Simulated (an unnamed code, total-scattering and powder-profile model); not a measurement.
# What does this PDF say?

The sample is crystalline SrNiSO. Simulated PDF in the usual small-box form: Gaussian pair peaks weighted by bi bj/⟨b⟩² (atomic numbers for X-rays), the baseline −4πρ₀r, resolution damping and a Fourier cut at Qmax. Settings: X-ray weights (bi = Z), Uiso Sr 0.0106, Ni 0.0112, S 0.0135, O 0.0164 Å², Qmax 27 Å⁻¹, Qdamp 0.06 Å⁻¹, Qbroad 0.02 Å⁻¹, δ₂ 2 Å², r up to 12.0 Å.

```text
 0.90  -0.60   1.05  -0.70   1.20  -0.80   1.35  -0.90
 1.50  -1.00   1.65  -1.04   1.80  -0.63   1.95  -0.12
 2.10  -0.41   2.25  -0.84   2.40  -1.39   2.55  -1.37
 2.70  -0.34   2.85   1.46   3.00   1.57   3.15   1.28
 3.30   1.95   3.45  -0.01   3.60  -1.81   3.75  -1.44
 3.90  -0.30   4.05   0.16   4.20   0.83   4.35   0.49
 4.50   0.36   4.65   1.37   4.80   0.65   4.95  -0.75
 5.10  -0.98   5.25  -1.19   5.40  -1.50   5.55  -0.62
 5.70   1.50   5.85   1.25   6.00  -0.86   6.15  -0.77
 6.30   0.30   6.45   0.93   6.60   1.16   6.75   0.65
 6.90  -0.40   7.05  -0.65   7.20   0.23   7.35   0.58
 7.50   0.21   7.65  -0.14   7.80  -0.32   7.95  -0.79
 8.10  -1.42   8.25  -1.04   8.40  -0.80   8.55  -0.83
 8.70   0.23   8.85   1.42   9.00   1.11   9.15   0.54
 9.30   1.41   9.45   1.51   9.60  -0.03   9.75  -1.46
 9.90  -0.88  10.05   0.84  10.20   0.72  10.35  -0.70
10.50  -1.42  10.65  -0.27  10.80   0.64  10.95  -0.27
11.10  -0.98  11.25  -1.19  11.40  -0.66  11.55   0.83
11.70   1.83  11.85   1.16  12.00   0.82
```
(pairs of r in Å and G in Å⁻²)

Q: Which pairs make the first peaks, at what distances and how many?

| maximum (Å) | G (Å⁻²) | heaviest pairs near it |
| --- | --- | --- |
| 1.96 | -0.1 | Ni–O 1.880 to 1.978 Å, 3 per Ni on average |
| 2.93 | 1.8 | Sr–S 2.945 Å, 4 per Sr on average; Ni–Ni 2.854 Å, 2 per Ni on average |
| 3.28 | 2.0 | Sr–Ni 3.312 Å, 4 per Sr on average |
| 4.24 | 0.9 | Sr–Ni 4.249 Å, 2 per Sr on average; Sr–Sr 4.228 Å, 2 per Sr on average; Ni–Ni 4.228 Å, 2 per Ni on average |

Weights bi bj/⟨b⟩² an atom pair: Sr–Sr 2.85, Sr–Ni 2.10, Sr–S 1.20, Sr–O 0.60, Ni–Ni 1.55, Ni–S 0.88, Ni–O 0.44, S–S 0.51, S–O 0.25, O–O 0.13.

Further pairs under 3.3 Å, not among the heaviest above: Ni–S 2.193 Å, 1 per Ni; O–O 2.598 Å, 2 per O; Sr–O 2.780 Å, 2 per Sr; S–O 3.088 Å, 2 per S; Sr–S 3.133 Å, 1 per Sr.

Below the shortest distance G follows −4πρ₀r with ρ₀ = 0.0533 Å⁻³, a slope of -0.670 Å⁻³. The cut at Qmax adds ripples of period 2π/Qmax = 0.23 Å.

The structure:

Space group Cmcm (no. 63), a = 4.2279 Å, b = 18.0257 Å, c = 3.9387 Å.

```csv
site,atom,x,y,z
4c,Sr,1/2,0.1472,1/4
4c,Ni,1/2,0.4427,1/4
4c,S,1/2,0.3210,1/4
4c,O,0,0.0470,1/4
```

The structure is made up (other elements in a known structure type) and was relaxed with DFT (PBE) in that symmetry; it need not be stable.

Cost of the run (unnamed code, cell relaxation, PBE, spin-polarised, SrNiSO, 8 atoms, k-mesh 7×7×6, cutoff 420 eV): 4.2 min of wall time on 4 threads of Arm Neoverse V1, shared host.

[Logs are printed without paths, hosts, clocks, repeated set-up lines and the standing remarks that a program may print on its own settings, such as how far it seeks lower states.]

[A formula made up here can match a known compound.]
